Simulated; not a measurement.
```json
{"subject": "ZnBi2, from a guessed structure to a relaxed one", "lattice_ang": [[-4.3533, 4.3533, 2.4375], [4.3533, -4.3533, 2.4375], [4.3533, 4.3533, -2.4375]], "atoms": [["Bi", 0.4, 0.625, 0.275], ["Bi", 0.875, 0.65, 0.275], ["Bi", 0.35, 0.125, 0.725], ["Bi", 0.375, 0.6, 0.725], ["Zn", 1.0, 0.0, 1.0], ["Zn", 0.75, 0.25, 0.5]], "method": "DFT, r2SCAN, plane-wave PAW, files of the set soft_1, scalar-relativistic, no spin, cell and ions relaxed at zero pressure; PAW set soft_1", "program": "unnamed code", "settings": "cutoff 500 eV, 6×6×6 k-mesh, Fermi-Dirac occupations, smearing width 0.05 eV, PAW set soft 1", "cost": "1 run, 69 s in all on 4 threads of AMD EPYC 7B13 (Zen 3), shared host (the runs of this entry)", "notes": "Spin-orbit coupling is left out, which can matter for elements this heavy.", "results": {"space_group_relaxed": "I4_122", "conventional_cell": "a = 8.707, b = 8.707, c = 4.875 Å; α = 90.0°, β = 90.0°, γ = 90.0°", "volume_per_atom": "30.80 Å³ (guess 33.12)"}}
```

[Logs are printed without paths, hosts, clocks, repeated set-up lines and the standing remarks that a program may print on its own settings, such as how far it seeks lower states.]

[Hosts, paths, dates, database ids (printed as entryN), source tags and the programs' standing remarks are cut or masked in the printed files.]
